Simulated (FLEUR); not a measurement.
# Fe3Ge: which magnetic order is lowest

Wanted: the moments of Fe3Ge and the energy of each order that was tried.

Calculated with FLEUR MaX-R8.1; PBEsol; all-electron FLAPW, Dirac cores, scalar-relativistic bands.

## (1) Set-up

Symmetry: Pm-3m, No. 221, cubic system. Conventional cell: a = 3.661 Å, b = 3.661 Å, c = 3.661 Å, α = 90.00°, β = 90.00°, γ = 90.00°. Fe has 4 Ge at 2.59 Å and 8 Fe at 2.59 Å nearest. Nearest to Ge lie 12 Fe at 2.59 Å. Farther neighbours are not listed.

The cell comes from a database of computed structures and need not be the stable phase.

## (2) Start 1: ferro +++

The parallel start comes first: it shows whether parallel moments hold.

inpgen writes inp.xml from crystal.txt; cutoffs, mixing, functional, smearing and local orbitals are then set in the file. The k list default-1 (kpts.xml, not shown) is a Γ-centred 8×8×8 mesh; where the ranks do not divide the number of points, some are split in two of half the weight.

File inp.xml:

```
<?xml version="1.0" encoding="UTF-8" standalone="no"?>
<fleurInput fleurInputVersion="0.39">
   <comment>
      Fe3Ge
   </comment>
   <calculationSetup>
      <cutoffs Kmax="3.6" Gmax="10.8" GmaxXC="10.8" numbands="0"/>
      <scfLoop itmax="90" minDistance="0.00002" maxIterBroyd="15" imix="Anderson" alpha="0.05" precondParam="0.0" spinf="2.0" sdNocoIR="T"/>
      <coreElectrons ctail="T" frcor="F" kcrel="1" coretail_lmax="0"/>
      <xcFunctional name="PBEs" relativisticCorrections="F"/>
      <magnetism jspins="2"/>
      <soc l_soc="F" theta="0.0" phi="0.0" spav="F"/>
      <expertModes spex="0" secvar="F"/>
      <geometryOptimization l_f="F" forcealpha="1.0" forcemix="BFGS" epsdisp="0.00001" epsforce="0.00001"/>
      <ldaU l_linMix="F" mixParam="0.05" spinf="1.0"/>
   </calculationSetup>
   <cell>
      <bzIntegration valenceElectrons="62.0" mode="hist" fermiSmearingEnergy="0.00183747">
         <kPointListSelection listName="default-1"/>
         <xi:include xmlns:xi="http://www.w3.org/2001/XInclude" href="kpts.xml"> </xi:include>
      </bzIntegration>
      <xi:include xmlns:xi="http://www.w3.org/2001/XInclude" href="sym.xml"> </xi:include>
      <bulkLattice scale="1.0">
         <bravaisMatrix>
            <row-1>    6.9173434617558840     0.0000000000000000     0.0000000000000000</row-1>
            <row-2>    0.0000000000000000     6.9173434617558840     0.0000000000000000</row-2>
            <row-3>    0.0000000000000000     0.0000000000000000     6.9173434617558840</row-3>
         </bravaisMatrix>
      </bulkLattice>
   </cell>
   <atomSpecies>
      <species name="Iron (Fe) 2.800" element="Fe" atomicNumber="26">
         <mtSphere radius="2.38" gridPoints="787" logIncrement="0.016"/>
         <atomicCutoffs lmax="8" lnonsphr="6"/>
         <electronConfig flipSpins="F">
            <coreConfig>(1s1/2) (2s1/2) (2p1/2) (2p3/2)</coreConfig>
            <valenceConfig>(3s1/2) (3p1/2) (3p3/2) (4s1/2) (3d3/2) (3d5/2)</valenceConfig>
            <stateOccupation state="(3d3/2)" spinUp="1.4" spinDown="1.0"/>
            <stateOccupation state="(3d5/2)" spinUp="3.0" spinDown="0.6"/>
         </electronConfig>
         <energyParameters s="4" p="4" d="3" f="4"/>
         <lo type="SCLO" l="0" n="3" eDeriv="0"/>
         <lo type="SCLO" l="1" n="3" eDeriv="0"/>
      </species>
      <species name="Germanium (Ge)" element="Ge" atomicNumber="32">
         <mtSphere radius="2.38" gridPoints="787" logIncrement="0.016"/>
         <atomicCutoffs lmax="8" lnonsphr="6"/>
         <electronConfig flipSpins="F">
            <coreConfig>(1s1/2) (2s1/2) (2p1/2) (2p3/2) (3s1/2) (3p1/2) (3p3/2)</coreConfig>
            <valenceConfig>(4s1/2) (3d3/2) (3d5/2) (4p1/2) (4p3/2)</valenceConfig>
            <stateOccupation state="(4p1/2)" spinUp="0.333333" spinDown="0.333333"/>
            <stateOccupation state="(4p3/2)" spinUp="0.666667" spinDown="0.666667"/>
         </electronConfig>
         <energyParameters s="4" p="4" d="3" f="4"/>
      </species>
   </atomSpecies>
   <atomGroups>
      <atomGroup species="Iron (Fe) 2.800">
         <relPos label="                   1">.0000000000 1.000/2.000 1.000/2.000</relPos>
         <relPos label="                   2">1.000/2.000 1.000/2.000 .0000000000</relPos>
         <relPos label="                   3">1.000/2.000 .0000000000 1.000/2.000</relPos>
         <force calculate="T" relaxXYZ="TTT"/>
      </atomGroup>
      <atomGroup species="Germanium (Ge)">
         <relPos label="                   4">.0000000000 .0000000000 .0000000000</relPos>
         <force calculate="T" relaxXYZ="TTT"/>
      </atomGroup>
   </atomGroups>
   <output dos="F" band="F" slice="F">
      <bandDOS minEnergy="-.5*Htr" maxEnergy="0.5*Htr" sigma="0.015" storeEVData="T"/>
      <plotting iplot="0" polar="F">
         <plot TwoD="T" vec1="  1.0  0.0  0.0" vec2="  0.0  1.0  0.0" vec3="  0.0  0.0  1.0" zero="  0.0  0.0  0.0" file="plot"/>
      </plotting>
      <moessbauerParams electricFieldGradient="F" isomerShift="T" coreHyperfine="T" valenceHyperfine="T"/>
   </output>
</fleurInput>
```

File crystal.txt:

```
Fe3Ge
&input film=F cartesian=F /
3.66050052000  0.00000000000  0.00000000000
0.00000000000  3.66050052000  0.00000000000
0.00000000000  0.00000000000  3.66050052000
1.8897261246
1.0 1.0 1.0

4
26 0.00000000000  0.50000000000  0.50000000000 : 2.800
26 0.50000000000  0.50000000000  0.00000000000 : 2.800
26 0.50000000000  0.00000000000  0.50000000000 : 2.800
32 0.00000000000  0.00000000000  0.00000000000

&kpt div1=8 div2=8 div3=8 gamma=T /
```

Launch:

```sh
$ OMP_NUM_THREADS=1 inpgen -f crystal.txt > inpgen.log  # inp.xml is then edited as shown
$ OMP_NUM_THREADS=1 mpirun -n 4 fleur_MPI > fleur.log
```

The program printed:

```text
Welcome to FLEUR        (www.flapw.de)
      MaX-Release 8.1          (www.max-centre.eu)

 ========== k-point set info ==========
 Selected k-point list: default-1
 k-point list type: mesh
 0 x 0 x 0
 Number of k points: 36

 ------------Calculation Setup---------------------------
 Number of MPI-tasks      :            4
 Number of PE/node        :            4
 Number of OMP-threads    :            1
 k-points in parallel     :            4
 pe's per k-point         :            1
 No of k-point loops      :            9
 Eigenvalue solver        :       lapack
 Number of basis functions:          304
 Approximate size of matrices (H+S) per k-point:         0.001 GB
 --------------------------------------------------------
 [... lines of the core solver left out ...]
 Iteration:     1   Distance:      12.18461885 me/bohr^3
 Iteration:     2   Distance:      11.64493801 me/bohr^3
 Iteration:     3   Distance:       6.79219777 me/bohr^3
 Iteration:     4   Distance:       4.11524089 me/bohr^3
 Iteration:     5   Distance:       3.56271217 me/bohr^3
 Iteration:     6   Distance:       1.31219611 me/bohr^3
 Iteration:     7   Distance:       1.00689448 me/bohr^3
 Iteration:     8   Distance:       0.82919580 me/bohr^3
 Iteration:     9   Distance:       0.34058605 me/bohr^3
 Iteration:    10   Distance:       0.24556921 me/bohr^3
 Iteration:    11   Distance:       0.16480118 me/bohr^3
 Iteration:    12   Distance:       0.06097384 me/bohr^3
 Iteration:    13   Distance:       0.02181152 me/bohr^3
 Iteration:    14   Distance:       0.01865474 me/bohr^3
 Iteration:    15   Distance:       0.00450484 me/bohr^3
 Iteration:    16   Distance:       0.00434575 me/bohr^3
 Iteration:    17   Distance:       0.00140406 me/bohr^3
 Iteration:    18   Distance:       0.00080054 me/bohr^3
 Iteration:    19   Distance:       0.00041211 me/bohr^3
 Iteration:    20   Distance:       0.00010882 me/bohr^3
 Iteration:    21   Distance:       0.00009859 me/bohr^3
 Iteration:    22   Distance:       0.00003077 me/bohr^3
 Iteration:    23   Distance:       0.00000770 me/bohr^3

 ********************************************************************
 Run finished successfully
 Stop message:
   all done
 ********************************************************************

--- out.xml (last complete iteration) ---
<iteration numberForCurrentRun="   23" overallNumber="   23">
         <energyParameters units="Htr">
            <atomicEP atomType="1" spin="1" branch="4s" branchLowest="-2.85" branchHighest="1.68" value="0.2122330986"/>
            <atomicEP atomType="1" spin="1" branch="4p" branchLowest="-1.60" branchHighest="2.23" value="0.3455379536"/>
            <atomicEP atomType="1" spin="1" branch="3d" branchLowest="-9.99" branchHighest="0.40" value="0.2835469872"/>
            <atomicEP atomType="1" spin="1" branch="4f" branchLowest="-9.99" branchHighest="3.33" value="0.6591428791"/>
            <loAtomicEP atomType="1" spin="1" branch="3s" branchLowest="-29.47" branchHighest="-2.85" value="-2.8584737097"/>
            <loAtomicEP atomType="1" spin="1" branch="3p" branchLowest="-25.03" branchHighest="-1.60" value="-1.6165624182"/>
            <atomicEP atomType="2" spin="1" branch="4s" branchLowest="-5.64" branchHighest="0.78" value="0.0149950942"/>
            <atomicEP atomType="2" spin="1" branch="4p" branchLowest="-3.71" branchHighest="1.40" value="0.2426763134"/>
            <atomicEP atomType="2" spin="1" branch="3d" branchLowest="-9.99" branchHighest="-0.53" value="-0.5372078972"/>
            <atomicEP atomType="2" spin="1" branch="4f" branchLowest="-9.99" branchHighest="3.24" value="0.6120546119"/>
            <atomicEP atomType="1" spin="2" branch="4s" branchLowest="-2.76" branchHighest="1.75" value="0.2157595590"/>
            <atomicEP atomType="1" spin="2" branch="4p" branchLowest="-1.51" branchHighest="2.29" value="0.3439465331"/>
            <atomicEP atomType="1" spin="2" branch="3d" branchLowest="-9.99" branchHighest="0.49" value="0.3491299330"/>
            <atomicEP atomType="1" spin="2" branch="4f" branchLowest="-9.99" branchHighest="3.39" value="0.6536555662"/>
            <loAtomicEP atomType="1" spin="2" branch="3s" branchLowest="-29.43" branchHighest="-2.76" value="-2.7647262820"/>
            <loAtomicEP atomType="1" spin="2" branch="3p" branchLowest="-24.99" branchHighest="-1.51" value="-1.5250754259"/>
            <atomicEP atomType="2" spin="2" branch="4s" branchLowest="-5.64" branchHighest="0.77" value="0.0038248537"/>
            <atomicEP atomType="2" spin="2" branch="4p" branchLowest="-3.71" branchHighest="1.39" value="0.2299067733"/>
            <atomicEP atomType="2" spin="2" branch="3d" branchLowest="-9.99" branchHighest="-0.53" value="-0.5381547330"/>
            <atomicEP atomType="2" spin="2" branch="4f" branchLowest="-9.99" branchHighest="3.23" value="0.5985315235"/>
         </energyParameters>
         <bandgap value="0.0203400679" units="eV"/>
         <sumValenceSingleParticleEnergies value="-43.3577628057" units="Htr"/>
         <FermiEnergy value="0.3802070769" units="Htr"/>
         <valenceDensity>
            <mtCharges spin="1">
               <mtCharge atomType="1" total="8.6979383" s="1.2017418" p="3.2173613" d="4.2588127" f="0.0155904"/>
               <mtCharge atomType="2" total="6.2626527" s="0.5725823" p="0.6367685" d="5.0268884" f="0.0202791"/>
            </mtCharges>
            <mtCharges spin="2">
               <mtCharge atomType="1" total="6.4441615" s="1.1981296" p="3.2232206" d="2.0056680" f="0.0142666"/>
               <mtCharge atomType="2" total="6.3972942" s="0.5707263" p="0.7889132" d="5.0183074" f="0.0155127"/>
            </mtCharges>
            <spinDependentCharge spin="1" total="34.2725515" interstitial="1.9160838" mtSpheres="32.3564677"/>
            <spinDependentCharge spin="2" total="27.7274485" interstitial="1.9976698" mtSpheres="25.7297787"/>
            <totalCharge value="62.0000000000"/>
         </valenceDensity>
         <allElectronCharges>
            <spinDependentCharge spin="1" total="58.2725651" interstitial="1.9162620" mtSpheres="56.3563031"/>
            <spinDependentCharge spin="2" total="51.7274349" interstitial="1.9978500" mtSpheres="49.7295849"/>
            <totalCharge value="109.9999999901"/>
         </allElectronCharges>
         <magneticMomentsInMTSpheres units="muBohr">
            <globalMagMoment atomType="1" vec="0.00000   0.00000   2.25379"/>
            <localMagMoment atomType="1" vec="0.00000   0.00000   2.25379"/>
            <globalMagMoment atomType="2" vec="0.00000   0.00000  -0.13464"/>
            <localMagMoment atomType="2" vec="0.00000   0.00000  -0.13464"/>
         </magneticMomentsInMTSpheres>
         <moessbauerParams unitsHFF="kG" unitsIS="e/bohr^3" unitsEFG="Htr/bohr^2">
            <coreHyperfineField atomType="1" hffTotal="-564.52932" isTotal="14927.95735">
               <shell n="1" l="0" hff="-10.38763" isomerShift="13641.26608"/>
               <shell n="2" l="0" hff="-555.70536" isomerShift="1279.68692"/>
               <shell n="2" l="1" hff="1.56367" isomerShift="7.00434"/>
            </coreHyperfineField>
            <coreHyperfineField atomType="2" hffTotal="3.41485" isTotal="31838.51014">
               <shell n="1" l="0" hff="7.10462" isomerShift="28503.99766"/>
               <shell n="2" l="0" hff="-4.29710" isomerShift="2866.27375"/>
               <shell n="2" l="1" hff="0.06148" isomerShift="25.18113"/>
               <shell n="3" l="0" hff="0.46281" isomerShift="439.22330"/>
               <shell n="3" l="1" hff="0.08305" isomerShift="3.83429"/>
            </coreHyperfineField>
            <isomerShift atomType="1" nucleusRadius="0.0000903" averageDensity="15119.32267"/>
            <isomerShift atomType="2" nucleusRadius="0.0000986" averageDensity="31865.86440"/>
         </moessbauerParams>
         <totalEnergy value="    -5912.4913091252" units="Htr">
            <sumOfEigenvalues value="    -3405.6484820868">
               <coreElectrons value="-3362.2907192811"/>
               <valenceElectrons value="-43.3577628057"/>
            </sumOfEigenvalues>
            <densityCoulombPotentialIntegral value="-9095.9328294339"/>
            <densityEffectivePotentialIntegral value="-9413.7801348117"/>
            <chargeDenXCDenIntegral value="-242.5604566960"/>
            <FockExchangeEnergyValence value="0.0000000000"/>
            <FockExchangeEnergyCore value="0.0000000000"/>
            <atomTypeDependentContributions atomType="1">
               <electronNucleiInteractionDifferentMTs value="4562.2862982550"/>
               <MadelungTerm value="-27.6541688823"/>
            </atomTypeDependentContributions>
            <atomTypeDependentContributions atomType="2">
               <electronNucleiInteractionDifferentMTs value="2526.3094501043"/>
               <MadelungTerm value="-13.8461731956"/>
            </atomTypeDependentContributions>
            <tkbTimesEntropy value="0.0008196411"/>
            <freeEnergy value="-5912.4921287663"/>
            <extrapolationTo0K value="-5912.4917189458"/>
         </totalEnergy>
         <densityConvergence units="me/bohr^3">
            <chargeDensity spin="1" distance="0.0000037304"/>
            <chargeDensity spin="2" distance="0.0000060692"/>
            <overallChargeDensity distance="0.0000077046"/>
            <spinDensity distance="0.0000064917"/>
         </densityConvergence>
      </iteration>
```

Run time: 39 s. Hardware: 4 MPI ranks of Arm Neoverse N1, shared host; peak memory 0.22 GiB; 2.6 min of CPU time.

Spin moment in the muffin-tin sphere by atom:

```tsv
atom	spin moment in the muffin-tin sphere (μB)
Fe1	2.25
Fe2	2.25
Fe3	2.25
Ge4	-0.13
```

Read from the output:

* free energy: -160887.1070 eV
* program's band gap on this mesh (in a metal only a level spacing): 0.02034 eV
* magnetization: 6.545 μB
* final state: ferromagnetic, with opposed induced moments

After 23 cycles the largest moment stands at 2.25 μB.

(Part 1 of 3 ends here.)

[Logs and program files are shortened in this print: banners, set-up blocks, solver, clock and traceback lines can be left out without a mark of their own.]

[Logs are printed without paths, hosts, clocks, repeated set-up lines and the standing remarks that a program may print on its own settings, such as how far it seeks lower states.]

[Hosts, paths, dates, database ids (printed as entryN), source tags and the programs' standing remarks are cut or masked in the printed files.]

[Where a cell is said to come from a database of computed structures, the database is the Materials Project.]
